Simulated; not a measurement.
# Sn on Al(100), ontop start, 2x2 cell: work function, bands and core levels, part 5 of 5

What would XPS and UPS show for Sn on Al(100), ontop start, 2x2 cell? Spin–orbit coupling is left out of the bands throughout.

DFT, PBE, plane-wave PAW, default files, scalar-relativistic.

So far, work function, upper face (eV): step 2 (the clean face) 4.27; step 3 (relaxing the atoms) 4.22; step 4 (bands by layer) 4.22.

In doubt: too few empty bands were carried (step 7), so the values of those runs are not to be relied on.

### 6. Density and potential on the grid

The density, the localisation function and the potential are written on the grid, to look at the bonding.

Contents of input.yaml:

```yaml
crystal:
  lattice:
    - [5.713422792, 0.0, 0.0]
    - [0.0, 5.713422792, 0.0]
    - [0.0, 0.0, 25.63]
  atoms:
    - { symbol: Sn, position: [0.2462853272, 0.0, 0.6929543407] }
    - { symbol: Al, position: [-0.0120938236, 0.0, 0.6037132966] }
    - { symbol: Al, position: [0.5040331786, 0.0, 0.6036375884] }
    - { symbol: Al, position: [3.49533e-05, 0.5, 0.6146211306] }
    - { symbol: Al, position: [0.4975306736, 0.5, 0.6138428209] }
    - { symbol: Al, position: [0.24743062, 0.253943779, 0.5290217859] }
    - { symbol: Al, position: [0.7480526338, 0.2549933979, 0.5290732616] }
    - { symbol: Al, position: [0.24743062, 0.746056221, 0.5290217859] }
    - { symbol: Al, position: [0.7480526338, 0.7450066021, 0.5290732616] }
    - { symbol: Al, position: [0.0, 0.0, 0.450253609] }
    - { symbol: Al, position: [0.5, 0.0, 0.450253609] }
    - { symbol: Al, position: [0.0, 0.5, 0.450253609] }
    - { symbol: Al, position: [0.5, 0.5, 0.450253609] }
    - { symbol: Al, position: [0.25, 0.25, 0.371439719] }
    - { symbol: Al, position: [0.75, 0.25, 0.371439719] }
    - { symbol: Al, position: [0.25, 0.75, 0.371439719] }
    - { symbol: Al, position: [0.75, 0.75, 0.371439719] }
    - { symbol: Al, position: [0.0, 0.0, 0.292625829] }
    - { symbol: Al, position: [0.5, 0.0, 0.292625829] }
    - { symbol: Al, position: [0.0, 0.5, 0.292625829] }
    - { symbol: Al, position: [0.5, 0.5, 0.292625829] }
kpoints:
  mp_grid: { grid: [8, 8, 1] }
scf:
  occupations: { method: fermi_dirac, width: 0.05 }
  n_extra_bands: 16
hamiltonian:
  xc: pbe
  pseudopotentials: { kind: paw }
output:
  forces: true
  write_density: true
  write_potential: true
  elf: true
  volumetric_format: npy
efield:
  axis: 3
  dipole_correction: true
```

On the command line:

```
$ dft run input.yaml --threads 4 --pin off --max-ram 12288MiB --backend cpu --events-out ev --progress --plain --runs-dir out
```

Numbers of over 12 decimals in the logs are rounded to 6 here.

What it wrote:

```text
[...]
Crystal: 21 atoms, lattice volume = 836.645 Å³
Basis set: ecut = 420 eV, 16417 PW (Γ), exchange–correlation on 80×80×360 points (8 copies of the dense FFT grid, shifted against one another)
Bands: 53, of which v1, the nominal top of the filled ones, is band 37 counted from 1 (36 counted from 0)
Symmetry: 2 space group operations
[...]
k-points: 25 of 64 (time reversal used)
[...]
SCF iter   1: F=—  HF=-16770.381136 eV  |F-HF|=—  |Δ(HF+E_count)|=         —  Δρ=1.83e-3  dr2=1.51e0  ethr=1.77e-3  p=-0.044 e·Å  D=-9.61e-3 V/Å  ΔV_dip=0.25 eV  dr2_dipole=9.39e-1  V_vac-E_F(+/−)=4.33/4.08 eV  ⟨swp⟩=9.1  Hψ=7266  notcnv=0  defer=18
[...]
SCF iter   7: F=-16770.345087 eV  HF=-16770.345087 eV  |F-HF|=3.77e-8  |Δ(HF+E_count)|=   2.94e-8  Δρ=1.27e-6  dr2=1.45e-8  ethr=1.35e-10  p=0.015 e·Å  D=3.16e-3 V/Å  ΔV_dip=-0.08 eV  dr2_dipole=7.03e-12  V_vac-E_F(+/−)=4.22/4.31 eV  ⟨swp⟩=27.3  Hψ=13539  notcnv=0
SCF 1 converged in 7 iterations: F = -16770.345087 eV  dr2 = 1.45e-8
[...]
SCF converged after 7 iterations
Free energy (F): -16770.345087 eV
[...]
Internal energy: -16770.268607 eV  (E = F + TS)
E sigma→0 (E₀):  -16770.306847 eV
Entropy (-TS):   -0.076479 eV (-3.642 meV/atom)
Fermi energy:    1.078203 eV
Dipole field:    D = 0.003159 V/Å  (p = 0.014606 e·Å, saw-weighted, corrected)
Work function:   Φ+ = 4.2249 eV   Φ− = 4.3058 eV
[...]
--- Forces (eV/Å), atoms counted from 1 ---
  atom   1  Sn    -0.00568856     0.00000000     0.03094911
  atom   2  Al     0.04541587     0.00000000     0.00915845
  atom   3  Al    -0.01666394     0.00000000    -0.00095548
  atom   4  Al    -0.00048692     0.00000000    -0.02307461
  atom   5  Al    -0.00272076     0.00000000    -0.00127105
  atom   6  Al     0.01202635    -0.02205629     0.07589656
  atom   7  Al     0.00077455     0.01941740     0.06875519
  atom   8  Al     0.01202635     0.02205629     0.07589656
  atom   9  Al     0.00077455    -0.01941740     0.06875519
  atom  10  Al     0.02150698     0.00000000     0.04349204
  atom  11  Al    -0.03791867     0.00000000     0.05628394
  atom  12  Al     0.06528858     0.00000000    -0.06912866
  atom  13  Al    -0.08977671     0.00000000    -0.06130921
  atom  14  Al    -0.00153855     0.01484708     0.02844194
  atom  15  Al     0.00063333    -0.01710310     0.04684540
  atom  16  Al    -0.00153855    -0.01484708     0.02844194
  atom  17  Al     0.00063333     0.01710310     0.04684540
  atom  18  Al    -0.03890007     0.00000000    -0.13078061
  atom  19  Al     0.03684490     0.00000000    -0.13043612
  atom  20  Al     0.03750563     0.00000000    -0.08214722
  atom  21  Al    -0.03819373     0.00000000    -0.08065608
  max |Σ_I F_I| component: 3.95e-6 eV/Å
--- Band table (eV; the first three rows and the last of 25) ---
  k-point 0: bands = [... 33 lower, -0.1593, 0.3520, 0.5076, 0.5433, 0.6989, 0.8012, 0.8364, 1.1212, ... 12 higher]
  k-point 1: bands = [... 33 lower, 0.1465, 0.2137, 0.4304, 0.4974, 0.5179, 1.1755, 1.3557, 1.4855, ... 12 higher]
  k-point 2: bands = [... 33 lower, -0.4161, 0.5264, 0.7970, 1.1470, 1.1784, 1.3722, 1.6137, 1.6720, ... 12 higher]
  k-point 24: bands = [... 33 lower, 0.9113, 1.3702, 1.3813, 1.3972, 1.3980, 1.8931, 1.9548, 1.9758, ... 12 higher]
```

Wall time 40 s (4 threads of Arm Neoverse V1, shared host); peak memory 1.8 GiB; 2.6 min of CPU time.

Valence density in the ca plane at fractional y = 0.000, with atoms of Sn and Al within 0.2 Å of it. It is the smooth field of the valence electrons, not physical close to the nuclei.

Ten steps, logarithmic in the rise over the least value, from '0' (0 e/Å³) to '9' (12 e/Å³), each cell a mean:
```
11111211112111112111121110000000000000000000
11111221122111122211111000000000000000000000
11111222222111122222110000000000000000000000
22222222222111222222110000000000000000000000
11111222222111122222110000000000000000000000
11111221122111112211111000000000000000000000
11111211112111112111121110000000000000000000
11111211112111112101122111110000000000000000
11111211112111112111222334321000000000000000
11111222222111122222223567632100000000000000
22222222222111222222223699852100000000000000
22222222222111222222223699852100000000000000
11111222222111122222223577632100000000000000
11111211112111112111222334321000000000000000
11111210012111112101122221110000000000000000
```
Columns run along c (16.0 Å, from fractional 0.34 to 0.97 of the cell), rows up along a (5.7 Å). Atoms in or near the plane, at fractional coordinates: Sn at (0.69, 0.25), Al at (0.60, 0.99), Al at (0.60, 0.50), Al at (0.45, 0.00), Al at (0.45, 0.50).

ELF in the ca plane at fractional y = 0.000, with atoms of Sn and Al within 0.2 Å of it. It is the smooth field of the valence electrons, not physical close to the nuclei.

Values, 8 rows by 16 columns, each cell a mean:
```
0.39 0.43 0.30 0.36 0.37 0.43 0.26 0.43 0.52 0.35 0.34 0.13 0.01 0.00 0.00 0.00
0.57 0.56 0.61 0.61 0.53 0.53 0.70 0.65 0.22 0.04 0.02 0.00 0.00 0.00 0.00 0.00
0.53 0.54 0.58 0.59 0.51 0.51 0.65 0.63 0.27 0.07 0.04 0.01 0.00 0.00 0.00 0.00
0.34 0.40 0.22 0.28 0.34 0.41 0.20 0.40 0.58 0.43 0.46 0.20 0.02 0.00 0.00 0.00
0.39 0.43 0.30 0.36 0.36 0.46 0.28 0.55 0.48 0.42 0.72 0.54 0.10 0.00 0.00 0.00
0.57 0.57 0.61 0.62 0.52 0.58 0.57 0.59 0.21 0.13 0.66 0.69 0.17 0.01 0.00 0.00
0.53 0.54 0.57 0.60 0.49 0.56 0.54 0.62 0.26 0.19 0.67 0.67 0.16 0.01 0.00 0.00
0.34 0.40 0.23 0.29 0.33 0.43 0.23 0.50 0.54 0.46 0.71 0.48 0.08 0.00 0.00 0.00
```
Columns run along c (16.0 Å, from fractional 0.34 to 0.97 of the cell), rows up along a (5.7 Å). Atoms in or near the plane, at fractional coordinates: Sn at (0.69, 0.25), Al at (0.60, 0.99), Al at (0.60, 0.50), Al at (0.45, 0.00), Al at (0.45, 0.50).

Electrostatic potential energy in the ca plane at fractional y = 0.000, with atoms of Sn and Al within 0.2 Å of it. With pseudopotentials it is smooth inside the atoms' cores, unlike the true potential.

Ten even steps from '0' (-16 eV) to '9' (5 eV), each cell a mean:
```
78887303302788872043037899999999999999999999
88887510015888875000158999999999999999999999
87778765567887787544579999999999999999999999
87778877778877788766789999999999999999999999
87788764467887787544689999999999999999999999
88887510015788875100168999999999999999999999
78887303302788872033037899999999999999999999
78987204402789872054037777789999999999999999
78887401104788874010046421368999999999999999
88888742246888886422464034127999999999999999
87778876678887788777761399805899999999999999
87778876678877788777761399805899999999999999
88888742246888887433563045217999999999999999
78887400104788874000056310268999999999999999
78987204502789872044037776789999999999999999
```
Columns run along c (16.0 Å, from fractional 0.34 to 0.97 of the cell; values clipped at the 3rd and 97th percentile), rows up along a (5.7 Å). Atoms in or near the plane, at fractional coordinates: Sn at (0.69, 0.25), Al at (0.60, 0.99), Al at (0.60, 0.50), Al at (0.45, 0.00), Al at (0.45, 0.50).

### 7. Other settings

This step: DFT, PBE, plane-wave PAW, default files, scalar-relativistic; changed: kpoints.mp_grid.grid = [6, 6, 1], scf.convergence.dr2_threshold = 1e-08, scf.n_extra_bands = 1.

Other settings are tried.

input.yaml: that of step 6 with these lines changed.

```diff
@@ -28,6 +28,7 @@
 kpoints:
-  mp_grid: { grid: [8, 8, 1] }
+  mp_grid: { grid: [6, 6, 1] }
 scf:
   occupations: { method: fermi_dirac, width: 0.05 }
-  n_extra_bands: 16
+  n_extra_bands: 1
+  convergence: { dr2_threshold: 1.0e-08 }
 hamiltonian:
@@ -37,6 +38,15 @@
   forces: true
-  write_density: true
   write_potential: true
-  elf: true
-  volumetric_format: npy
+  volumetric_format: []
+  dos:
+    projected:
+      site_lists:
+        adsorbate: [0]
+        layer_1: [1, 2, 3, 4]
+        layer_2: [5, 6, 7, 8]
+        layer_3: [9, 10, 11, 12]
+        other_layers: [13, 14, 15, 16, 17, 18, 19, 20]
+    de: 0.05
+    e_range: [-30, 12]
+    method: { smearing: { sigma: 0.15, scheme: gaussian } }
 efield:
```

What it wrote:

```text
[...]
Crystal: 21 atoms, lattice volume = 836.645 Å³
Basis set: ecut = 420 eV, 16417 PW (Γ), exchange–correlation on 80×80×360 points (8 copies of the dense FFT grid, shifted against one another)
Bands: 38, of which v1, the nominal top of the filled ones, is band 37 counted from 1 (36 counted from 0)
Symmetry: 2 space group operations
[...]
k-points: 16 of 36 (time reversal used)
[...]
SCF iter   1: F=—  HF=-16770.336769 eV  |F-HF|=—  |Δ(HF+E_count)|=         —  Δρ=2.13e-3  dr2=1.97e0  ethr=1.77e-3  p=-0.044 e·Å  D=-9.61e-3 V/Å  ΔV_dip=0.25 eV  dr2_dipole=1.18e0  V_vac-E_F(+/−)=4.31/4.07 eV  ⟨swp⟩=8.6  Hψ=3714  notcnv=0
[...]
SCF iter  11: F=-16770.281637 eV  HF=-16770.281637 eV  |F-HF|=5.75e-9  |Δ(HF+E_count)|=   7.06e-9  Δρ=2.87e-7  dr2=6.21e-9  ethr=1.35e-11  p=0.020 e·Å  D=4.33e-3 V/Å  ΔV_dip=-0.11 eV  dr2_dipole=9.46e-10  V_vac-E_F(+/−)=4.15/4.26 eV  ⟨swp⟩=12.8  Hψ=5750  notcnv=0
WARN: the bands leave out some 4.292e-1 electrons a cell, over the threshold 1e-3 (by scf.eigensolver.empty_state_threshold): the first level above them, at 0.8096 eV, would hold 1.996e0 of 2 at k-index 0, k = (0.0000, 0.0000, 0.0000) — raise scf.n_extra_bands (try 58 bands in all)
SCF 1 converged in 11 iterations: F = -16770.281637 eV  dr2 = 6.21e-9
[...]
SCF converged after 11 iterations
Free energy (F): -16770.281637 eV
[...]
Internal energy: -16770.235270 eV  (E = F + TS)
E sigma→0 (E₀):  -16770.258453 eV
Entropy (-TS):   -0.046367 eV (-2.208 meV/atom)
Fermi energy:    1.119581 eV
Dipole field:    D = 0.004350 V/Å  (p = 0.020114 e·Å, saw-weighted, corrected)
Work function:   Φ+ = 4.1457 eV   Φ− = 4.2572 eV
[...]
--- Forces (eV/Å), atoms counted from 1 ---
  atom   1  Sn    -0.00295525     0.00000000     0.01570317
  atom   2  Al     0.00803542     0.00000000     0.01237777
  atom   3  Al     0.00860892     0.00000000     0.00507348
  atom   4  Al    -0.02381862     0.00000000    -0.01733259
  atom   5  Al     0.00752390     0.00000000     0.00678606
  atom   6  Al     0.00960296    -0.00099816    -0.01315873
  atom   7  Al     0.00211331     0.01974675    -0.00856250
  atom   8  Al     0.00960296     0.00099816    -0.01315873
  atom   9  Al     0.00211331    -0.01974675    -0.00856250
  atom  10  Al     0.01180432     0.00000000     0.03740345
  atom  11  Al    -0.02800004     0.00000000     0.04617175
  atom  12  Al     0.07370693     0.00000000    -0.07159134
  atom  13  Al    -0.09817707     0.00000000    -0.06618305
  atom  14  Al     0.00018260     0.01389736     0.11218605
  atom  15  Al     0.00123102    -0.02090224     0.11435944
  atom  16  Al     0.00018260    -0.01389736     0.11218605
  atom  17  Al     0.00123102     0.02090224     0.11435944
  atom  18  Al    -0.02131854     0.00000000    -0.10491866
  atom  19  Al     0.02930873     0.00000000    -0.10466521
  atom  20  Al     0.05713676     0.00000000    -0.08475726
  atom  21  Al    -0.04811784     0.00000000    -0.08373144
  max |Σ_I F_I| component: 1.53e-5 eV/Å
--- Band table (eV; the first three rows and the last of 16) ---
  k-point 0: bands = [... 33 lower, -0.1082, 0.3607, 0.5357, 0.5680, 0.7308]
  k-point 1: bands = [... 33 lower, -0.0094, 0.3814, 0.5081, 0.8507, 0.9151]
  k-point 2: bands = [... 33 lower, 0.3676, 0.3943, 0.4797, 0.9625, 1.0389]
  k-point 15: bands = [... 33 lower, 0.9377, 1.3981, 1.4078, 1.4219, 1.4263]
```

It took 22 s on 4 threads; peak memory 1.4 GiB; 85 s of CPU time.

Residual by cycle:

cycle, log10 residual and a bar from the least value:
```
        1        0.3 ##############################
        2        0.4 ##############################
        3       -1.1 #########################
        4       -2.0 ######################
        5       -2.8 ###################
        6       -3.8 ###############
        7       -4.0 ###############
        8       -5.8 #########
        9       -6.7 #####
       10       -7.6 ##
       11       -8.2
```

The run finished with changed settings (kpoints.mp_grid.grid = [6, 6, 1], scf.convergence.dr2_threshold = 1e-08 and scf.n_extra_bands = 1); it serves as a test.

The two runs compared:

| quantity | this run | sound run | difference |
| --- | --- | --- | --- |
| free energy (eV) | -16770.28 | -16770.35 | 0.0634 |
| energy at zero smearing (eV) | -16770.26 | -16770.31 | 0.0484 |
| smearing term TS (eV) | 0.046367 | 0.076480 | -0.0301 |
| Fermi energy (eV) | 1.1196 | 1.0782 | 0.0414 |
| gap by band count (eV) | -0.69113 | -0.91493 | 0.224 |
| DOS at the Fermi level (states/eV/cell) | 5.84 | 9.1209 | -3.28 |
| work function, upper face (eV) | 4.1459 | 4.2249 | -0.0790 |
| work function, lower face (eV) | 4.2569 | 4.3059 | -0.0490 |

The two runs differ clearly in the gap by band count: -0.691 eV against -0.915 eV.

### 8. Summary of results

| Item | Value |
| --- | --- |
| work function | 4.22 eV (other face 4.31 eV) |
| change from the clean face | -0.05 eV |
| Al core shifts among the listed atoms, from the last listed one | -0.20 to +0.06 eV |

The Fermi level of Sn on Al(100), ontop start, 2x2 cell lies 4.22 eV (other face 4.31 eV) below the vacuum, a change of -0.05 eV from the clean face. Only the strongest levels a point were stored, too few to count surface states. The group slid 1.4 Å sideways from its starting site. After relaxation Sn1 stands 2.15 Å above the top layer, bonded to 2 Al atoms at 2.72 Å. The bare lower face differs from the lower face of the clean 1×1 slab by 0.02 eV, a measure of the error from mesh and slab. Core shifts: Al -0.20 to +0.06 eV. Among the sites run, the most bound Al 2p level is that of Al5 (layer 1), bonded to 8 Al; the least bound, 0.25 eV shallower, that of Al2 (layer 1), bonded to 8 Al and 1 Sn. At 21.2 eV the valence spectrum has its highest listed peaks within 10.8 eV at 0.8 eV (Sn 5p) and 1.3 eV (Sn 5p). At 1486.7 eV the valence spectrum has its highest listed peaks within 13 eV at 0.8 eV (Al 3s), 1.4 eV (Al 3s), 2.4 eV (Al 3s), 3.0 eV (Al 3s) and 7.2 eV (Al 3s), and the deeper Sn 4d line at 21.3 eV is higher still (without the spin–orbit splitting that a measurement shows). The shell named is the one with most of the intensity, cross sections included, not always the one with most states there. In the main run, from 1486.7 eV towards hard X-rays the Al 3s share grows by 14 points, as its cross section falls more slowly with photon energy than those of the shells it gains on. Semilocal functionals put filled localised shells such as Sn 4d too near the top of the filled states. Spin–orbit coupling is left out, which matters for the heavy atoms here. The slab's own atoms span 8.3 Å, so bulk bands appear as a few quantum-well levels, and states of the two faces can mix.

[Logs are printed without paths, hosts, clocks, repeated set-up lines and the standing remarks that a program may print on its own settings, such as how far it seeks lower states.]

[Hosts, paths, dates, database ids (printed as entryN), source tags and the programs' standing remarks are cut or masked in the printed files.]

[Maps of the electrostatic potential energy from the program leave out the sawtooth potential of an applied field or a dipole correction, so their vacuum need not be flat; work functions include it.]
